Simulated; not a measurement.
# Cooling TeO2 (96 atoms) from the melt by DFT dynamics, part 2 of 5

What local order forms when TeO2 (96 atoms) is quenched by DFT dynamics?

Kohn-Sham DFT, r2SCAN+D3(BJ), PAW (set soft_2), plane waves.

The cell: 64 O and 32 Te. Only the Γ point is sampled, in a cell whose shortest periodic width is 11 Å. Spin–orbit coupling is left out.

So far. Step 3 (Melting at 1800 K): Over the second half of 560 fs the temperature averages 1996 K with swings of 156 K r.m.s. From first frame to last O has the largest mean square displacement, 3.7 Å² at the end; the farthest move is 4.12 Å. By the end of the lags followed (0.28 ps), the least mobile element has a mean square displacement of 0.79 Å², too little over such short lags to show that the memory of the start is lost. The run spans 0.56 ps, too short for its means to be equilibrium values.

## Step 4: Liquid at 1350 K

The hot cell is sampled with a Nosé–Hoover thermostat, which disturbs diffusion little, and with stress on.

The input, input.yaml:

```yaml
crystal:
  lattice:
    - [11.4474, 0.0, 0.0]
    - [0.0, 11.4474, 0.0]
    - [0.0, 0.0, 11.4474]
  atoms:
    - { symbol: O, position: [0.29692, 0.13496, 0.6528] }
    - { symbol: O, position: [0.1714, 0.97664, 0.88687] }
    - { symbol: O, position: [0.57135, 0.21384, 0.86186] }
    - { symbol: O, position: [0.06726, 0.22501, 0.61261] }
    [... 86 atom lines left out ...]
    - { symbol: Te, position: [0.84945, 0.87391, 0.11339] }
    - { symbol: Te, position: [0.63707, 0.12246, 0.57007] }
    - { symbol: Te, position: [0.70729, 0.3234, 0.8073] }
    - { symbol: Te, position: [0.68238, 0.59161, 0.18876] }
    - { symbol: Te, position: [0.88562, 0.73636, 0.72945] }
    - { symbol: Te, position: [0.34324, 0.12345, 0.0776] }
kpoints:
  mp_grid: { grid: [1, 1, 1] }
hamiltonian:
  xc: r2scan
  dispersion: d3bj
scf:
  occupations: { method: fermi_dirac, width: 0.116 }
output:
  forces: true
  stress: true
md:
  timestep: 2
  n_steps: 310
  ensemble: nvt_nose_hoover
  temperature: 1350
  initial_velocities: maxwell_boltzmann
  seed: 1144
```

The run is started by

```
> dft run input.yaml --threads 32 --pin off --max-ram 143360MiB --backend cuda --events-out ev --progress --plain --runs-dir out
```

Numbers of over 12 decimals in the logs are rounded to 6 here.

Output:

```text
[...]
Warning: output.stress: scf.convergence.dr2_threshold = 9.6e-8 eV (the default of an md: trajectory) is looser than the 9.6e-9 eV advised for a printed stress (1e-10 eV for each atom of the cell: 96). What an SCF threshold leaves in a stress goes as its square root, and in the free energy as the threshold itself, and one threshold admits the most on a small cell: [...]
[...]
Crystal: 96 atoms, lattice volume = 1500.101 Å³
Basis set: ecut = 500 eV, 38089 PW (Γ), exchange–correlation on 360×360×360 points (64 copies of the dense FFT grid, shifted against one another)
Bands: 547, of which v1, the nominal top of the filled ones, is band 448 counted from 1 (447 counted from 0)
Symmetry: 1 space group operations
k-points: 1
[...]
SCF iter   1: F=—  HF=-260113.374867 eV  |F-HF|=—  |Δ(HF+E_count)|=         —  Δρ=1.21e-2  dr2=3.72e0  dr2_τ=4.62e0  ethr=1.77e-3  ⟨swp⟩=5.0  Hψ=2332  notcnv=0  defer=50
[...]
SCF 1 converged in 17 iterations: F = -260114.637135 eV  dr2 = 8.61e-8
[...]
md step    20: t =    40.00 fs  T =  1777.5 K  F+E_penalty+E_count = -260120.38548543 eV  E_kin = 21.827449 eV  conserved = -260098.08971742 eV  P_inst = 6.5413 GPa  (14 SCF iters)
[... from here on, the SCF cycles and remarks between the steps are left out ...]
md step    52: t =   104.00 fs  T =  1595.6 K  F+E_penalty+E_count = -260121.75098370 eV  E_kin = 19.594035 eV  conserved = -260098.07535238 eV  P_inst = 5.3731 GPa  (9 SCF iters)
md step    84: t =   168.00 fs  T =  1505.6 K  F+E_penalty+E_count = -260123.96825427 eV  E_kin = 18.488344 eV  conserved = -260098.09781278 eV  P_inst = 4.9732 GPa  (6 SCF iters)
md step   116: t =   232.00 fs  T =  1409.5 K  F+E_penalty+E_count = -260125.48957639 eV  E_kin = 17.307866 eV  conserved = -260098.09594053 eV  P_inst = 5.5331 GPa  (7 SCF iters)
md step   148: t =   296.00 fs  T =  1446.7 K  F+E_penalty+E_count = -260128.90220378 eV  E_kin = 17.764697 eV  conserved = -260098.12485927 eV  P_inst = 5.3479 GPa  (6 SCF iters)
md step   180: t =   360.00 fs  T =  1489.6 K  F+E_penalty+E_count = -260131.88563127 eV  E_kin = 18.292374 eV  conserved = -260098.13279405 eV  P_inst = 4.8463 GPa  (12 SCF iters)
md step   212: t =   424.00 fs  T =  1394.4 K  F+E_penalty+E_count = -260132.36348239 eV  E_kin = 17.122364 eV  conserved = -260098.13440411 eV  P_inst = 4.0841 GPa  (6 SCF iters)
md step   244: t =   488.00 fs  T =  1292.0 K  F+E_penalty+E_count = -260132.40385931 eV  E_kin = 15.865581 eV  conserved = -260098.13311005 eV  P_inst = 1.9867 GPa  (7 SCF iters)
md step   272: t =   544.00 fs  T =  1225.2 K  F+E_penalty+E_count = -260132.32881582 eV  E_kin = 15.045609 eV  conserved = -260098.13957771 eV  P_inst = 3.5929 GPa  (6 SCF iters)
md step   276: t =   552.00 fs  T =  1117.2 K  F+E_penalty+E_count = -260131.03144579 eV  E_kin = 13.718852 eV  conserved = -260098.12218020 eV  P_inst = 3.7659 GPa  (6 SCF iters)
md step   280: t =   560.00 fs  T =  1178.7 K  F+E_penalty+E_count = -260131.82216133 eV  E_kin = 14.474579 eV  conserved = -260098.13927049 eV  P_inst = 3.7638 GPa  (11 SCF iters)
md step   284: t =   568.00 fs  T =  1235.8 K  F+E_penalty+E_count = -260132.50874758 eV  E_kin = 15.174738 eV  conserved = -260098.13117400 eV  P_inst = 4.1682 GPa  (7 SCF iters)
md step   288: t =   576.00 fs  T =  1295.3 K  F+E_penalty+E_count = -260133.23282258 eV  E_kin = 15.905869 eV  conserved = -260098.14671490 eV  P_inst = 4.3992 GPa  (7 SCF iters)
md step   292: t =   584.00 fs  T =  1228.6 K  F+E_penalty+E_count = -260132.35793687 eV  E_kin = 15.086406 eV  conserved = -260098.12455199 eV  P_inst = 4.2505 GPa  (6 SCF iters)
md step   296: t =   592.00 fs  T =  1274.1 K  F+E_penalty+E_count = -260132.88427502 eV  E_kin = 15.645120 eV  conserved = -260098.14203922 eV  P_inst = 3.2341 GPa  (6 SCF iters)
md step   300: t =   600.00 fs  T =  1261.3 K  F+E_penalty+E_count = -260132.65403767 eV  E_kin = 15.488706 eV  conserved = -260098.13328896 eV  P_inst = 2.7887 GPa  (10 SCF iters)
md step   304: t =   608.00 fs  T =  1238.2 K  F+E_penalty+E_count = -260132.29491959 eV  E_kin = 15.204601 eV  conserved = -260098.13772710 eV  P_inst = 3.3108 GPa  (6 SCF iters)
md step   308: t =   616.00 fs  T =  1213.1 K  F+E_penalty+E_count = -260131.88099199 eV  E_kin = 14.897008 eV  conserved = -260098.12784937 eV  P_inst = 4.2465 GPa  (6 SCF iters)
md step   309: t =   618.00 fs  T =  1226.5 K  F+E_penalty+E_count = -260132.02308474 eV  E_kin = 15.061450 eV  conserved = -260098.13326987 eV  P_inst = 4.3457 GPa  (6 SCF iters)
md step   310: t =   620.00 fs  T =  1241.8 K  F+E_penalty+E_count = -260132.18694677 eV  E_kin = 15.248594 eV  conserved = -260098.13945005 eV  P_inst = 4.3877 GPa  (10 SCF iters)
SCF converged after 10 iterations
[...]
Free energy (F): -260132.186947 eV
[...]
Internal energy: -260132.060242 eV  (E = F + TS)
E sigma→0 (E₀):  -260132.123594 eV
Entropy (-TS):   -0.126705 eV (-1.320 meV/atom)
Fermi energy:    8.177737 eV
[...]
--- Forces (eV/Å), atoms counted from 1 ---
[... 96 lines of forces left out ...]
  max |Σ_I F_I| component: 2.05e-4 eV/Å
--- Stress (GPa, compression-positive) ---
        3.153757       1.505801      -0.508989
        1.505800       1.447055      -0.330929
       -0.508990      -0.330929       5.270672
  P = ⅓ Tr σ = 3.2905 GPa (32.905 kbar)
--- MD trajectory: 310 steps, t = 0.0 → 620.0 fs ---
[...]
conserved energy: peak-to-peak 8.925e-2 eV (9.297e-4 eV/atom) over 620.0 fs
```

Run time: 4 min. Hardware: 1 × NVIDIA GB200 with 32 threads of Arm Neoverse V2, shared host; peak memory 1.8 GiB.

That memory is the host's.

The program notes that the SCF threshold is loose for the stress.

Rows from the run:

```
time (fs)  T (K)  potential (meV/atom)  conserved (meV/atom)
      0.0   1350                   0.0                  0.00
     40.0   1778                 -59.9                 -0.31
     88.0   1662                 -73.2                 -0.45
    128.0   1854                -120.1                 -0.47
    176.0   1549                -106.5                 -0.41
    216.0   1576                -127.4                 -0.61
    256.0   1521                -137.7                 -0.56
    304.0   1437                -151.0                 -0.58
    344.0   1431                -166.5                 -0.79
    384.0   1261                -158.7                 -0.63
    424.0   1394                -184.6                 -0.78
    456.0   1384                -189.6                 -0.69
    504.0   1255                -183.2                 -0.75
    536.0   1288                -191.6                 -0.82
    584.0   1229                -184.6                 -0.68
    620.0   1242                -182.8                 -0.83
```

Mean square displacement from the first frame to the last: O 1.8 Å², Te 1.1 Å².

Mean square displacement against time lag:

```
time lag (fs)  O (Å²)  Te (Å²)
            2  8.9e-4   1.2e-4
           14  0.0393  0.00578
           26   0.109   0.0189
           40   0.190   0.0415
           66   0.321   0.0980
           78   0.372    0.128
           90   0.414    0.160
          104   0.460    0.197
          116   0.499    0.230
          130   0.543    0.267
          142   0.580    0.299
          168   0.655    0.364
          180   0.689    0.392
          194   0.728    0.423
          206   0.761    0.448
          220   0.801    0.475
          232   0.835    0.497
          244   0.866    0.518
          270   0.931    0.560
          284   0.967    0.580
          296   0.998    0.596
          310    1.04    0.614
```

Over the second half of 620 fs the temperature averages 1311 K, falling from about 1376 to 1228 K (means over the first and last quarter of that half). The conserved energy stays within 0.93 meV/atom, peak to peak. From first frame to last O has the largest mean square displacement, 1.8 Å² at the end; the farthest move is 3.29 Å. By the end of the lags followed (0.31 ps), the least mobile element has a mean square displacement of 0.61 Å², too little over such short lags to show that the memory of the start is lost. The run spans 0.62 ps, too short for its means to be equilibrium values.

## Step 5: Distances and neighbours late in the run

The g(r) is a mean over the second half; what follows it is taken at the last frame.

Density 5.65 g/cm³, 15.63 Å³ an atom.

Mean of 13 frames. g(r), total and by pair (bins of 0.2 Å):

```
r (Å)  total   O-O  O-Te  Te-Te
 1.30   0.02  0.05  0.00   0.00
 1.50   0.04  0.09  0.00   0.00
 1.70   0.23  0.00  0.52   0.00
 1.90   2.06  0.00  4.64   0.00
 2.10   1.13  0.00  2.55   0.00
 2.30   0.50  0.23  0.89   0.00
 2.50   0.88  1.34  0.63   0.01
 2.70   1.27  2.25  0.58   0.06
 2.90   1.20  2.00  0.66   0.16
 3.10   1.04  1.40  0.73   0.80
 3.30   0.82  0.86  0.71   1.06
 3.50   0.87  0.69  0.83   1.77
 3.70   0.91  0.66  0.84   2.23
 3.90   0.95  0.71  1.00   1.65
 4.10   1.00  0.90  1.00   1.40
 4.30   1.07  0.97  1.20   1.00
 4.50   1.06  1.04  1.09   1.01
 4.70   1.06  1.06  1.03   1.10
 4.90   1.01  1.08  1.01   0.78
 5.10   0.99  1.02  1.02   0.79
 5.30   1.02  1.10  1.04   0.72
 5.50   1.06  1.11  1.03   0.91
```

Bonds by pair of elements; cutoffs follow the first minimum of g(r), held within bounds set by covalent radii, and pairs that aren't listed don't count as bonded:

```
pair A-B  cutoff (Å)  bonds  mean length (Å)  spread (Å)  shortest (Å)  B about A  A about B
     O-O        1.49      1             1.40           0          1.40      0.031      0.031
    O-Te        2.49    124             2.03       0.181          1.75       1.94       3.88
   Te-Te        3.12      4             2.95       0.084          2.85       0.25       0.25
```

How many atoms have how many bonded neighbours:

```
element  mean  1   2  3   4  5  6  7
      O  1.97  5  56  3   0  0  0  0
     Te  4.12  0   2  7  12  8  2  1
```

For some of the pairs, g(r) has its first main peak near 2.7 Å (O-O), 1.9 Å (O-Te) and 3.7 Å (Te-Te). Counting bonds as in the table, 88 % of O atoms have 2 and 38 % of Te atoms have 4 bonded neighbours. 1 O–O bond of about 1.40 Å is present, a peroxide length; random starts, short melts and fast quenches favour such defects.

## Step 6: Quench from 1350 to 300 K

The set temperature is lowered linearly, to freeze the liquid.

The input, input.yaml:

```yaml
crystal:
  lattice:
    - [11.4474, 0.0, 0.0]
    - [0.0, 11.4474, 0.0]
    - [0.0, 0.0, 11.4474]
  atoms:
    - { symbol: O, position: [0.20343, 0.17814, 0.66055] }
    - { symbol: O, position: [0.17474, 0.84816, 0.8938] }
    - { symbol: O, position: [0.70723, 0.17878, 0.84044] }
    - { symbol: O, position: [0.9936, 0.26355, 0.71018] }
    [... 86 atom lines left out ...]
    - { symbol: Te, position: [0.86421, 0.83616, 0.03968] }
    - { symbol: Te, position: [0.59962, 0.21502, 0.57651] }
    - { symbol: Te, position: [0.68536, 0.3558, 0.90357] }
    - { symbol: Te, position: [0.66145, 0.57886, 0.13402] }
    - { symbol: Te, position: [0.86304, 0.80842, 0.70786] }
    - { symbol: Te, position: [0.37877, 0.13077, 0.04461] }
kpoints:
  mp_grid: { grid: [1, 1, 1] }
hamiltonian:
  xc: r2scan
  dispersion: d3bj
scf:
  occupations: { method: fermi_dirac, width: 0.116 }
output:
  forces: true
md:
  timestep: 2
  n_steps: 1010
  ensemble: nvt_langevin
  temperature: 1350
  initial_velocities: maxwell_boltzmann
  seed: 6108
  temperature_schedule: [{ n_steps: 1010, end_temperature: 300.0 }]
```

Output:

```text
[...]
Crystal: 96 atoms, lattice volume = 1500.101 Å³
Basis set: ecut = 500 eV, 38089 PW (Γ), exchange–correlation on 360×360×360 points (64 copies of the dense FFT grid, shifted against one another)
Bands: 547, of which v1, the nominal top of the filled ones, is band 448 counted from 1 (447 counted from 0)
Symmetry: 1 space group operations
k-points: 1
[...]
SCF iter   1: F=—  HF=-260130.933636 eV  |F-HF|=—  |Δ(HF+E_count)|=         —  Δρ=1.13e-2  dr2=3.06e0  dr2_τ=4.88e0  ethr=1.77e-3  ⟨swp⟩=5.0  Hψ=2437  notcnv=0  defer=44
[...]
SCF iter   2: F=—  HF=-260132.220074 eV  |F-HF|=—  |Δ(HF+E_count)|=    1.29e0  Δρ=6.44e-3  dr2=4.52e-1  dr2_τ=5.99e-2  ethr=3.42e-4  ⟨swp⟩=2.0  Hψ=935  notcnv=0  defer=63
[...]
SCF iter  13: F=-260132.185834 eV  HF=-260132.185834 eV  |F-HF|=9.55e-9  |Δ(HF+E_count)|=   2.72e-8  Δρ=1.37e-6  dr2=3.23e-8  dr2_τ=3.11e-9  ethr=1.07e-11  ⟨swp⟩=4.0  Hψ=1519  notcnv=0
SCF 1 converged in 13 iterations: F = -260132.185834 eV  dr2 = 3.23e-8
[...]
md step     0: t =     0.00 fs  T =  1335.9 K (target 1350.0 K)  F+E_penalty+E_count = -260132.18583405 eV  E_kin = 16.577595 eV  (13 SCF iters)
[... from here on, the SCF cycles and remarks between the steps are left out ...]
md step    66: t =   132.00 fs  T =  1413.8 K (target 1281.9 K)  F+E_penalty+E_count = -260130.01247434 eV  E_kin = 17.544043 eV  (9 SCF iters)
md step   143: t =   286.00 fs  T =  1355.0 K (target 1201.9 K)  F+E_penalty+E_count = -260133.27523019 eV  E_kin = 16.813806 eV  (8 SCF iters)
md step   220: t =   440.00 fs  T =  1074.0 K (target 1121.8 K)  F+E_penalty+E_count = -260131.12656531 eV  E_kin = 13.326742 eV  (11 SCF iters)
md step   297: t =   594.00 fs  T =  1195.3 K (target 1041.8 K)  F+E_penalty+E_count = -260135.53739812 eV  E_kin = 14.832449 eV  (11 SCF iters)
md step   374: t =   748.00 fs  T =   965.1 K (target 961.7 K)  F+E_penalty+E_count = -260134.87360176 eV  E_kin = 11.976070 eV  (8 SCF iters)
md step   451: t =   902.00 fs  T =   918.7 K (target 881.7 K)  F+E_penalty+E_count = -260138.30022504 eV  E_kin = 11.399530 eV  (8 SCF iters)
md step   528: t =  1056.00 fs  T =   933.0 K (target 801.6 K)  F+E_penalty+E_count = -260138.11965641 eV  E_kin = 11.576953 eV  (8 SCF iters)
md step   605: t =  1210.00 fs  T =   934.3 K (target 721.6 K)  F+E_penalty+E_count = -260139.68411874 eV  E_kin = 11.593916 eV  (8 SCF iters)
md step   682: t =  1364.00 fs  T =   794.0 K (target 641.5 K)  F+E_penalty+E_count = -260141.69332794 eV  E_kin = 9.853304 eV  (7 SCF iters)
md step   759: t =  1518.00 fs  T =   727.1 K (target 561.5 K)  F+E_penalty+E_count = -260142.71170664 eV  E_kin = 9.022794 eV  (7 SCF iters)
md step   836: t =  1672.00 fs  T =   524.8 K (target 481.4 K)  F+E_penalty+E_count = -260143.50277450 eV  E_kin = 6.511618 eV  (7 SCF iters)
md step   847: t =  1694.00 fs  T =   580.9 K (target 470.0 K)  F+E_penalty+E_count = -260144.50287121 eV  E_kin = 7.208824 eV  (7 SCF iters)
md step   858: t =  1716.00 fs  T =   521.4 K (target 458.5 K)  F+E_penalty+E_count = -260144.44904204 eV  E_kin = 6.469679 eV  (7 SCF iters)
md step   869: t =  1738.00 fs  T =   559.8 K (target 447.1 K)  F+E_penalty+E_count = -260145.27374424 eV  E_kin = 6.946981 eV  (7 SCF iters)
md step   880: t =  1760.00 fs  T =   477.4 K (target 435.7 K)  F+E_penalty+E_count = -260145.46910042 eV  E_kin = 5.924294 eV  (9 SCF iters)
md step   891: t =  1782.00 fs  T =   449.9 K (target 424.2 K)  F+E_penalty+E_count = -260145.21687427 eV  E_kin = 5.582811 eV  (7 SCF iters)
md step   902: t =  1804.00 fs  T =   407.5 K (target 412.8 K)  F+E_penalty+E_count = -260145.33602166 eV  E_kin = 5.056516 eV  (7 SCF iters)
md step   913: t =  1826.00 fs  T =   408.1 K (target 401.4 K)  F+E_penalty+E_count = -260145.67599545 eV  E_kin = 5.064041 eV  (7 SCF iters)
md step   924: t =  1848.00 fs  T =   415.6 K (target 389.9 K)  F+E_penalty+E_count = -260145.82186014 eV  E_kin = 5.157303 eV  (7 SCF iters)
md step   935: t =  1870.00 fs  T =   413.7 K (target 378.5 K)  F+E_penalty+E_count = -260146.07131869 eV  E_kin = 5.134196 eV  (7 SCF iters)
md step   946: t =  1892.00 fs  T =   304.3 K (target 367.1 K)  F+E_penalty+E_count = -260145.46480190 eV  E_kin = 3.775654 eV  (7 SCF iters)
md step   957: t =  1914.00 fs  T =   353.7 K (target 355.6 K)  F+E_penalty+E_count = -260145.75150491 eV  E_kin = 4.389420 eV  (7 SCF iters)
md step   968: t =  1936.00 fs  T =   362.1 K (target 344.2 K)  F+E_penalty+E_count = -260145.46952149 eV  E_kin = 4.493009 eV  (7 SCF iters)
md step   979: t =  1958.00 fs  T =   405.9 K (target 332.7 K)  F+E_penalty+E_count = -260146.62232243 eV  E_kin = 5.036227 eV  (7 SCF iters)
md step   990: t =  1980.00 fs  T =   354.8 K (target 321.3 K)  F+E_penalty+E_count = -260146.06571035 eV  E_kin = 4.403066 eV  (9 SCF iters)
md step  1001: t =  2002.00 fs  T =   358.8 K (target 309.9 K)  F+E_penalty+E_count = -260146.53978272 eV  E_kin = 4.452606 eV  (7 SCF iters)
md step  1009: t =  2018.00 fs  T =   332.8 K (target 301.6 K)  F+E_penalty+E_count = -260146.69081911 eV  E_kin = 4.129246 eV  (7 SCF iters)
md step  1010: t =  2020.00 fs  T =   324.0 K (target 300.5 K)  F+E_penalty+E_count = -260146.65729696 eV  E_kin = 4.021053 eV  (9 SCF iters)
SCF converged after 9 iterations
[...]
Free energy (F): -260146.657297 eV
[...]
Internal energy: -260146.640446 eV  (E = F + TS)
E sigma→0 (E₀):  -260146.648871 eV
Entropy (-TS):   -0.016851 eV (-0.176 meV/atom)
Fermi energy:    8.918140 eV
[...]
--- Forces (eV/Å), atoms counted from 1 ---
[... 96 lines of forces left out ...]
  max |Σ_I F_I| component: 1.07e-4 eV/Å
--- MD trajectory: 1010 steps, t = 0.0 → 2020.0 fs ---
[...]
```

The job ended after 11 min (1 × NVIDIA GB200 with 32 threads; peak memory 1.6 GiB).

That memory is the host's.

Rows from the run:

```
time (fs)  T (K)  potential (meV/atom)
      0.0   1336                   0.0
    154.0   1359                  25.0
    286.0   1355                 -11.3
    418.0   1094                  14.6
    550.0   1007                 -23.8
    682.0   1109                 -39.6
    814.0    900                 -28.1
    946.0    908                 -53.6
   1078.0    809                 -47.5
   1210.0    934                 -78.1
   1342.0    782                 -96.6
   1474.0    764                -107.3
   1606.0    519                -107.6
   1738.0    560                -136.3
   1870.0    414                -144.6
   2020.0    324                -150.7
```

Mean square displacement at the end: O 0.90 Å², Te 0.75 Å².

Potential energy along the quench, in blocks of steps:

```
from (ps)  to (ps)  mean T (K)  potential energy (meV/atom, from the first step)
     0.00     0.15        1378                                              13.2
     0.18     0.29        1373                                               7.3
     0.31     0.44        1159                                               6.8
     0.46     0.58        1091                                             -18.1
     0.59     0.73        1082                                             -33.8
     0.75     0.86         962                                             -38.0
     0.88     1.01         940                                             -56.9
     1.03     1.15         879                                             -60.1
     1.17     1.30         882                                             -79.0
     1.32     1.44         723                                             -95.9
     1.45     1.58         678                                            -108.7
     1.61     1.73         557                                            -122.1
     1.74     1.87         447                                            -139.2
     1.89     2.02         352                                            -144.7
```

The set temperature runs from 1350 K to 300 K at 520 K/ps. The potential energy falls by 158 meV/atom from the first block (1378 K) to the last (352 K); harmonic vibrations alone would give 133 meV/atom, and the rest comes from structural change and anharmonicity.

[end of part 2 of 5]

[Logs are printed without paths, hosts, clocks, repeated set-up lines and the standing remarks that a program may print on its own settings, such as how far it seeks lower states.]

[Hosts, paths, dates, database ids (printed as entryN), source tags and the programs' standing remarks are cut or masked in the printed files.]
